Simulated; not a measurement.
# linear Li chain: how converged is the conductance?

Wanted: the settings that a converged conductance needs.

Method: DFT PBE, plane waves, PAW; relaxation of a chain's period, in the first sound run; inputs show where later runs differ.

Most raw output is cut from this account.

### 1. The structure

The cell holds 1 atom: 1 Li. Cell: a = 7.500 Å, b = 7.500 Å, c = 2.381 Å, α = 90.0°, β = 90.0°, γ = 90.0°. Vacuum lies along a and b. The structure's axis is c.

### 2. Relaxation of atoms and period

Band widths follow the bond lengths, so the chain is relaxed first. The atoms and the third cell vector are free; the box across stays fixed as vacuum. Moments are seeded so that a magnetic state can form if it lies lower. A Fermi-Dirac smearing is set since the result may be a metal. The pressure printed is a third of the stress's trace over the whole box, vacuum included; only the stress along the axis is relaxed.

Contents of input.yaml:

```yaml
crystal:
  lattice:
    - [7.5, 0.0, 0.0]
    - [0.0, 7.5, 0.0]
    - [0.0, 0.0, 2.3808]
  atoms:
    - { symbol: Li, position: [0.5, 0.5, 0.0], spin: 0.5 }
magnetization:
  spin_polarized: true
kpoints:
  mp_grid: { grid: [1, 1, 34] }
scf:
  occupations: { method: fermi_dirac, width: 0.05 }
hamiltonian:
  xc: pbe
relax:
  cell: { fix: [a, b, alpha, beta, gamma] }
  max_steps: 60
```

Launch:

```console
$ dft run input.yaml --threads 4 --pin off --max-ram 8192MiB --backend cpu --events-out ev --progress --plain --runs-dir out
```

Run time: 7.6 s. Hardware: 4 threads of Intel Xeon Platinum 8259CL at 2.50GHz (Skylake/Cascade Lake), shared host; peak memory 0.45 GiB; 26 s of CPU time.

Relaxation path:

```csv
step,energy less that of the first step (eV),largest force component (eV/Å),pressure (GPa),volume (Å³)
1,0.0000,0.0000,0.64,133.92
2,-0.0896,0.0000,0.40,140.45
3,-0.1525,0.0000,0.21,146.94
4,-0.1946,0.0000,0.06,153.46
5,-0.2201,0.0000,-0.07,160.16
6,-0.2309,0.0000,-0.17,166.86
7,-0.2317,0.0000,-0.20,168.96
8,-0.2317,0.0000,-0.21,169.39
9*,-0.2336,0.0000,-0.19,169.39
```

Relaxation steps marked * repeat the geometry before them on a plane-wave basis chosen anew for their cell, so energy and pressure can jump there.

```csv
cell as run,before,after,change
c (Å),2.381,3.011,+26.5 %
```

Final coordinates:

```xyz
1
Lattice="7.5000 0.0000 0.0000 0.0000 7.5000 0.0000 0.0000 0.0000 3.0114" Properties=species:S:1:pos:R:3
Li    3.7500    3.7500    0.0000
```

This step gave:

| Quantity | Value |
| --- | --- |
| energy at zero smearing | -203.7237 eV |
| cell length along the wire | 3.011 Å |

The cell's length comes to 3.011 Å with no moment. That is +26 % against the start, more than a small adjustment.

The cell grew by 26.5 % in its periodic edges.

### 3. Transmission, lattice sites 14, setting base run

This step: DFT PBE, plane waves, PAW; transmission of a junction in a chain.

System of this step: linear Li chain, one bond stretched by 0.9 Å. The cell holds 14 atoms: 14 Li. Cell: a = 7.500 Å, b = 7.500 Å, c = 43.060 Å, α = 90.0°, β = 90.0°, γ = 90.0°. Vacuum lies along a and b. The structure's axis is c.

The base run has 14 atoms, a box of 7.5 Å, 420 eV and a smearing of 0.05 eV. The cell is read as a scatterer between two semi-infinite leads, named by two sites one period apart, and the states in its potential are matched to the leads' at each energy.

Contents of input.yaml:

```yaml
crystal:
  lattice:
    - [7.5, 0.0, 0.0]
    - [0.0, 7.5, 0.0]
    - [0.0, 0.0, 43.0598039439]
  atoms:
    - { symbol: Li, position: [0.5, 0.5, 0.0] }
    - { symbol: Li, position: [0.5, 0.5, 0.069935631] }
    - { symbol: Li, position: [0.5, 0.5, 0.139871262] }
    - { symbol: Li, position: [0.5, 0.5, 0.209806894] }
    - { symbol: Li, position: [0.5, 0.5, 0.279742525] }
    - { symbol: Li, position: [0.5, 0.5, 0.349678156] }
    - { symbol: Li, position: [0.5, 0.5, 0.419613787] }
    - { symbol: Li, position: [0.5, 0.5, 0.510450582] }
    - { symbol: Li, position: [0.5, 0.5, 0.580386213] }
    - { symbol: Li, position: [0.5, 0.5, 0.650321844] }
    - { symbol: Li, position: [0.5, 0.5, 0.720257475] }
    - { symbol: Li, position: [0.5, 0.5, 0.790193106] }
    - { symbol: Li, position: [0.5, 0.5, 0.860128738] }
    - { symbol: Li, position: [0.5, 0.5, 0.930064369] }
kpoints:
  mp_grid: { grid: [1, 1, 3] }
scf:
  occupations: { method: fermi_dirac, width: 0.05 }
hamiltonian:
  xc: pbe
output:
  transmission:
    e_range: [-2, 2]
    de: 0.035
    kmesh: [1, 1]
    reduced_basis: true
    leads: [[13, 0]]
  write_potential: true
  write_density: true
  volumetric_format: npy
```

Wall time 25 s (4 threads); peak memory 1.8 GiB.

This step gave:

```yaml
energy_at_zero_smearing: -2852.0118 eV
transmission_at_the_energy_nearest_the_fermi_level_one_spin: 0.9172
channels_at_the_energy_nearest_the_fermi_level_one_spin: 1
step_of_the_lead_s_hamiltonian: 1.4 meV
conductance_of_the_lead_as_this_run_defines_it: 1.0000 G₀
conductance_of_the_junction: 0.9144 G₀
```

Transmission, one spin against energy, zero at the Fermi level:

energy (eV), transmission, one spin and a bar:
```
    -2.00       0.00 
    -1.90       0.00 
    -1.79       0.00 
    -1.69       0.00 
    -1.58       0.00 
    -1.48       0.00 
    -1.37       0.00 
    -1.23       0.00 
    -1.12       0.00 
    -1.02       0.00 
    -0.92       0.00 
    -0.81       0.00 
    -0.70       0.36 ########
    -0.60       0.61 ##############
    -0.49       0.71 ################
    -0.39       0.78 ##################
    -0.28       0.82 ###################
    -0.18       0.87 ####################
    -0.07       0.91 #####################
    -0.01       0.92 #####################
     0.07       0.91 #####################
     0.17       0.89 ####################
     0.28       0.88 ####################
     0.38       0.89 ####################
     0.48       0.91 #####################
     0.59       0.93 #####################
     0.69       0.94 ######################
     0.80       0.96 ######################
     0.91       0.98 ######################
     1.01       0.99 #######################
     1.11       1.00 #######################
     1.22       0.99 #######################
     1.36       0.71 ################
     1.47       0.00 
     1.57       0.00 
     1.68       0.00 
     1.78       0.05 #
     1.89       1.03 #######################
     1.99       1.32 ##############################
```

The open channels of the lead, one spin by energy, zero at the Fermi level:

```csv
energy (eV),"open channels of the lead, one spin"
-2.00,0
-1.90,0
-1.79,0
-1.69,0
-1.58,0
-1.48,0
-1.37,0
-1.23,0
-1.12,0
-1.02,0
-0.92,0
-0.81,0
-0.70,1
-0.60,1
-0.49,1
-0.39,1
-0.28,1
-0.18,1
-0.07,1
-0.01,1
0.07,1
0.17,1
0.28,1
0.38,1
0.48,1
0.59,1
0.69,1
0.80,1
0.91,1
1.01,1
1.11,1
1.22,1
1.36,1
1.47,0
1.57,0
1.68,0
1.78,2
1.89,2
1.99,2
```

By hand: the program gives 1.2595 × 10^14 S/m² over the cell's cross-section of 56.25 Å² = 5.625 × 10^-19 m², so one cell conducts 7.085 × 10^-5 S. Divided by G0 = 2e²/h = 7.748 × 10^-5 S this is 0.914 G0, a resistance of 14.1 kΩ.

The conductance is 0.914 G₀, with 1 channel a spin open in the lead. The lead's Hamiltonian steps by 1.4 meV, which the program lets pass, though it counts in the error estimate.

### 4. The open system, lattice sites 8, k-mesh 1×1×5

System of this step: linear Li chain, one bond stretched by 0.9 Å. The cell holds 8 atoms: 8 Li. Its edges and angles: a = 7.500 Å, b = 7.500 Å, c = 24.991 Å, α = 90.0°, β = 90.0°, γ = 90.0°. Vacuum lies along a and b. The structure's axis is c.

From the base run, the number of lead atoms is changed: the potential has to level off between the scatterer and its image for the ends to act as leads. Against the base run, the mesh along the wire has 5 points against 3.

Contents of input.yaml:

```yaml
crystal:
  lattice:
    - [7.5, 0.0, 0.0]
    - [0.0, 7.5, 0.0]
    - [0.0, 0.0, 24.9913165394]
  atoms:
    - { symbol: Li, position: [0.5, 0.5, 0.0] }
    - { symbol: Li, position: [0.5, 0.5, 0.120498436] }
    - { symbol: Li, position: [0.5, 0.5, 0.240996873] }
    - { symbol: Li, position: [0.5, 0.5, 0.361495309] }
    - { symbol: Li, position: [0.5, 0.5, 0.518006254] }
    - { symbol: Li, position: [0.5, 0.5, 0.638504691] }
    - { symbol: Li, position: [0.5, 0.5, 0.759003127] }
    - { symbol: Li, position: [0.5, 0.5, 0.879501564] }
kpoints:
  mp_grid: { grid: [1, 1, 5] }
scf:
  occupations: { method: fermi_dirac, width: 0.05 }
hamiltonian:
  xc: pbe
output:
  transmission:
    e_range: [-2, 2]
    de: 0.035
    kmesh: [1, 1]
    reduced_basis: true
    leads: [[7, 0]]
  write_potential: true
  write_density: true
  volumetric_format: npy
```

Run time: 14 s. Hardware: 4 threads; peak memory 1.1 GiB; 46 s of CPU time.

The run finished; it serves as a test, and its numbers are not taken as the result.

### 5. The open system, lattice sites 10, k-mesh 1×1×4

System of this step: linear Li chain, one bond stretched by 0.9 Å. The cell holds 10 atoms: 10 Li. Its edges and angles: a = 7.500 Å, b = 7.500 Å, c = 31.014 Å, α = 90.0°, β = 90.0°, γ = 90.0°. Vacuum lies along a and b. The structure's axis is c.

From the base run, the number of lead atoms is changed: the potential has to level off between the scatterer and its image for the ends to act as leads. Against the base run, the mesh along the wire has 4 points against 3.

Contents of input.yaml:

```yaml
crystal:
  lattice:
    - [7.5, 0.0, 0.0]
    - [0.0, 7.5, 0.0]
    - [0.0, 0.0, 31.0141456742]
  atoms:
    - { symbol: Li, position: [0.5, 0.5, 0.0] }
    - { symbol: Li, position: [0.5, 0.5, 0.097098098] }
    - { symbol: Li, position: [0.5, 0.5, 0.194196197] }
    - { symbol: Li, position: [0.5, 0.5, 0.291294295] }
    - { symbol: Li, position: [0.5, 0.5, 0.388392393] }
    - { symbol: Li, position: [0.5, 0.5, 0.514509508] }
    - { symbol: Li, position: [0.5, 0.5, 0.611607607] }
    - { symbol: Li, position: [0.5, 0.5, 0.708705705] }
    - { symbol: Li, position: [0.5, 0.5, 0.805803803] }
    - { symbol: Li, position: [0.5, 0.5, 0.902901902] }
kpoints:
  mp_grid: { grid: [1, 1, 4] }
scf:
  occupations: { method: fermi_dirac, width: 0.05 }
hamiltonian:
  xc: pbe
output:
  transmission:
    e_range: [-2, 2]
    de: 0.035
    kmesh: [1, 1]
    reduced_basis: true
    leads: [[9, 0]]
  write_potential: true
  write_density: true
  volumetric_format: npy
```

Run time: 20 s. Hardware: 4 threads; peak memory 1.5 GiB.

Side by side:

```csv
quantity,unsound run,this run,difference
"transmission at the energy nearest the Fermi level, one spin",0.91699,0.91715,-1.6e-4
step of the lead's Hamiltonian (meV),15.1,5.8,9.3
conductance of the junction (G₀),0.91561,0.91525,3.6e-4
```

One result that differs is the step of the lead's Hamiltonian, 15.1 meV against 5.8 meV.

Table of transmission, one spin by energy, zero at the Fermi level:

```csv
energy (eV),"transmission, one spin"
-2.00,0
-1.90,0
-1.79,0
-1.69,0
-1.58,0
-1.48,0
-1.37,0
-1.23,0
-1.12,0
-1.02,0
-0.92,0
-0.81,0
-0.70,0.365
-0.60,0.608
-0.49,0.716
-0.39,0.771
-0.28,0.824
-0.18,0.876
-0.07,0.909
-0.01,0.917
0.07,0.915
0.17,0.902
0.28,0.889
0.38,0.888
0.48,0.901
0.59,0.923
0.69,0.946
0.80,0.965
0.91,0.980
1.01,0.992
1.11,1.000
1.22,0.990
1.36,0.716
1.47,0
1.57,0
1.68,0
1.78,0.0562
1.89,1.03
1.99,1.32
```

The conductance is 0.915 G₀, with 1 channel a spin open in the lead. The conductance lies +0.1 % from that of the first transmission run. The lead's Hamiltonian steps by 5.8 meV, which the program lets pass, though it counts in the error estimate.

### 6. The open system, lattice sites 22, k-mesh 1×1×2

System of this step: linear Li chain, one bond stretched by 0.9 Å. The cell holds 22 atoms: 22 Li. Cell: a = 7.500 Å, b = 7.500 Å, c = 67.151 Å, α = 90.0°, β = 90.0°, γ = 90.0°. Vacuum lies along a and b. The structure's axis is c.

From the base run, the number of lead atoms is changed: the potential has to level off between the scatterer and its image for the ends to act as leads. Against the base run, the mesh along the wire has 2 points against 3.

Contents of input.yaml:

```yaml
crystal:
  lattice:
    - [7.5, 0.0, 0.0]
    - [0.0, 7.5, 0.0]
    - [0.0, 0.0, 67.1511204832]
  atoms:
    - { symbol: Li, position: [0.5, 0.5, 0.0] }
    - { symbol: Li, position: [0.5, 0.5, 0.044845336] }
    - { symbol: Li, position: [0.5, 0.5, 0.089690672] }
    - { symbol: Li, position: [0.5, 0.5, 0.134536008] }
    - { symbol: Li, position: [0.5, 0.5, 0.179381344] }
    - { symbol: Li, position: [0.5, 0.5, 0.22422668] }
    - { symbol: Li, position: [0.5, 0.5, 0.269072017] }
    - { symbol: Li, position: [0.5, 0.5, 0.313917353] }
    - { symbol: Li, position: [0.5, 0.5, 0.358762689] }
    - { symbol: Li, position: [0.5, 0.5, 0.403608025] }
    - { symbol: Li, position: [0.5, 0.5, 0.448453361] }
    - { symbol: Li, position: [0.5, 0.5, 0.506701303] }
    - { symbol: Li, position: [0.5, 0.5, 0.551546639] }
    - { symbol: Li, position: [0.5, 0.5, 0.596391975] }
    - { symbol: Li, position: [0.5, 0.5, 0.641237311] }
    - { symbol: Li, position: [0.5, 0.5, 0.686082647] }
    - { symbol: Li, position: [0.5, 0.5, 0.730927983] }
    - { symbol: Li, position: [0.5, 0.5, 0.77577332] }
    - { symbol: Li, position: [0.5, 0.5, 0.820618656] }
    - { symbol: Li, position: [0.5, 0.5, 0.865463992] }
    - { symbol: Li, position: [0.5, 0.5, 0.910309328] }
    - { symbol: Li, position: [0.5, 0.5, 0.955154664] }
kpoints:
  mp_grid: { grid: [1, 1, 2] }
scf:
  occupations: { method: fermi_dirac, width: 0.05 }
hamiltonian:
  xc: pbe
output:
  transmission:
    e_range: [-2, 2]
    de: 0.035
    kmesh: [1, 1]
    reduced_basis: true
    leads: [[21, 0]]
  write_potential: true
  write_density: true
  volumetric_format: npy
```

Elapsed: 46 s, on 4 threads; peak memory 3.2 GiB.

Transmission, one spin against energy, zero at the Fermi level:

```csv
energy (eV),"transmission, one spin"
-2.00,0
-1.90,0
-1.79,0
-1.69,0
-1.58,0
-1.48,0
-1.37,0
-1.23,0
-1.12,0
-1.02,0
-0.92,0
-0.81,0
-0.70,0.363
-0.60,0.606
-0.49,0.713
-0.39,0.777
-0.28,0.827
-0.18,0.869
-0.07,0.908
-0.01,0.917
0.07,0.910
0.17,0.890
0.28,0.887
0.38,0.895
0.48,0.908
0.59,0.925
0.69,0.944
0.80,0.962
0.91,0.979
1.01,0.992
1.11,1.000
1.22,0.989
1.36,0.712
1.47,0
1.57,0
1.68,0
1.78,0.0433
1.89,1.03
1.99,1.31
```

The conductance is 0.914 G₀, with 1 channel a spin open in the lead. The conductance lies -0.1 % from that of the first transmission run. The lead's Hamiltonian steps by 0.2 meV, which the program lets pass, though it counts in the error estimate.

### 7. The open system, box width 5 Å

System of this step: linear Li chain, one bond stretched by 0.9 Å. The cell holds 14 atoms: 14 Li. Cell: a = 5.000 Å, b = 5.000 Å, c = 43.060 Å, α = 90.0°, β = 90.0°, γ = 90.0°. The structure's axis is c.

From the base run, the box is changed in width: a narrow box couples the chain to its images, a wide one costs plane waves.

Contents of input.yaml:

```yaml
crystal:
  lattice:
    - [5.0, 0.0, 0.0]
    - [0.0, 5.0, 0.0]
    - [0.0, 0.0, 43.0598039439]
  atoms:
    - { symbol: Li, position: [0.5, 0.5, 0.0] }
    - { symbol: Li, position: [0.5, 0.5, 0.069935631] }
    - { symbol: Li, position: [0.5, 0.5, 0.139871262] }
    - { symbol: Li, position: [0.5, 0.5, 0.209806894] }
    - { symbol: Li, position: [0.5, 0.5, 0.279742525] }
    - { symbol: Li, position: [0.5, 0.5, 0.349678156] }
    - { symbol: Li, position: [0.5, 0.5, 0.419613787] }
    - { symbol: Li, position: [0.5, 0.5, 0.510450582] }
    - { symbol: Li, position: [0.5, 0.5, 0.580386213] }
    - { symbol: Li, position: [0.5, 0.5, 0.650321844] }
    - { symbol: Li, position: [0.5, 0.5, 0.720257475] }
    - { symbol: Li, position: [0.5, 0.5, 0.790193106] }
    - { symbol: Li, position: [0.5, 0.5, 0.860128738] }
    - { symbol: Li, position: [0.5, 0.5, 0.930064369] }
kpoints:
  mp_grid: { grid: [1, 1, 3] }
scf:
  occupations: { method: fermi_dirac, width: 0.05 }
hamiltonian:
  xc: pbe
output:
  transmission:
    e_range: [-2, 2]
    de: 0.035
    kmesh: [1, 1]
    reduced_basis: true
    leads: [[13, 0]]
  write_potential: true
  write_density: true
  volumetric_format: npy
```

Elapsed: 8.5 s, on 4 threads; peak memory 0.93 GiB.

The run finished; it serves as a test, and its numbers are not taken as the result.

The two runs compared:

```csv
quantity,this run,sound run,difference
energy at zero smearing (eV),-2862.2,-2852.0,-10.2
"transmission at the energy nearest the Fermi level, one spin",0.92444,0.91716,0.00728
step of the lead's Hamiltonian (meV),1.2,1.4,-0.200
conductance of the lead as this run defines it (G₀),0.99999,0.99997,1.6e-5
conductance of the junction (G₀),0.92194,0.91438,0.00756
```

The two runs differ clearly in the step of the lead's Hamiltonian: 1.2 meV against 1.4 meV.

### 8. Transmission between the leads, box width 6 Å

The cell differs from the one that the last finished run ended in (a 5.000 → 6.000 Å, b 5.000 → 6.000 Å).

Edit input.yaml of step 7 so:

```diff
@@ -2,4 +2,4 @@
   lattice:
-    - [5.0, 0.0, 0.0]
-    - [0.0, 5.0, 0.0]
+    - [6.0, 0.0, 0.0]
+    - [0.0, 6.0, 0.0]
     - [0.0, 0.0, 43.0598039439]
```

Run time: 15 s. Hardware: 4 threads; peak memory 1.3 GiB; 54 s of CPU time.

The transmission, one spin by energy, zero at the Fermi level:

energy (eV), transmission, one spin and a bar:
```
   -2.000      0.000 
   -1.895      0.000 
   -1.790      0.000 
   -1.685      0.000 
   -1.615      0.000 
   -1.510      0.000 
   -1.405      0.000 
   -1.300      0.000 
   -1.195      0.000 
   -1.090      0.000 
   -0.985      0.000 
   -0.915      0.000 
   -0.810      0.000 
   -0.705      0.450 ##############
   -0.600      0.638 ###################
   -0.495      0.736 ######################
   -0.390      0.794 ########################
   -0.285      0.833 #########################
   -0.215      0.862 ##########################
   -0.110      0.902 ###########################
   -0.005      0.917 ############################
    0.100      0.906 ###########################
    0.205      0.887 ###########################
    0.310      0.881 ##########################
    0.415      0.892 ###########################
    0.485      0.903 ###########################
    0.590      0.921 ############################
    0.695      0.935 ############################
    0.800      0.950 ############################
    0.905      0.966 #############################
    1.010      0.981 #############################
    1.115      0.993 ##############################
    1.185      0.998 ##############################
    1.255      1.000 ##############################
    1.290      0.998 ##############################
    1.395      0.965 #############################
    1.500      0.384 ############
    1.605      0.000 
    1.710      0.000 
    1.815      0.000 
    1.885      0.000
```

The conductance is 0.914 G₀, with 1 channel a spin open in the lead. The conductance lies +0.0 % from that of the first transmission run. The cell's energy moves by -3.83 eV against the base run, a measure of how much the chain feels its images. The lead's Hamiltonian steps by 1.3 meV, which the program lets pass, though it counts in the error estimate.

### 9. Transmission between the leads, box width 10 Å

The cell differs from that of the last finished run only in the vacuum's length (a 6.000 → 10.000 Å, b 6.000 → 10.000 Å).

Edit input.yaml of step 8 so:

```diff
@@ -2,4 +2,4 @@
   lattice:
-    - [6.0, 0.0, 0.0]
-    - [0.0, 6.0, 0.0]
+    - [10.0, 0.0, 0.0]
+    - [0.0, 10.0, 0.0]
     - [0.0, 0.0, 43.0598039439]
```

Run time: 78 s. Hardware: 4 threads; peak memory 3 GiB; 3.6 min of CPU time.

Transmission, one spin against energy, zero at the Fermi level:

```csv
energy (eV),"transmission, one spin"
-2.00,0
-1.90,0
-1.79,0
-1.69,0
-1.58,0
-1.48,0
-1.37,0
-1.23,0
-1.12,0
-1.02,0
-0.92,0
-0.81,0
-0.70,0.313
-0.60,0.575
-0.49,0.693
-0.39,0.769
-0.28,0.818
-0.18,0.870
-0.07,0.911
-0.01,0.920
0.07,0.916
0.17,0.897
0.28,0.887
0.38,0.896
0.48,0.915
0.59,0.932
0.69,0.948
0.80,0.966
0.91,0.984
1.01,0.996
1.08,1.000
1.11,0.999
1.22,0.975
1.36,0
1.47,0.338
1.57,1.29
1.68,1.49
1.78,1.59
1.89,1.64
1.99,1.67
```

The conductance is 0.917 G₀, with 1 channel a spin open in the lead. The conductance lies +0.3 % from that of the first transmission run. The cell's energy moves by +1.19 eV against the base run, a measure of how much the chain feels its images. The lead's Hamiltonian steps by 1.3 meV, which the program lets pass, though it counts in the error estimate.

(Continued in part 2 of 2.)

[Logs are printed without paths, hosts, clocks, repeated set-up lines and the standing remarks that a program may print on its own settings, such as how far it seeks lower states.]

[Hosts, paths, dates, database ids (printed as entryN), source tags and the programs' standing remarks are cut or masked in the printed files.]
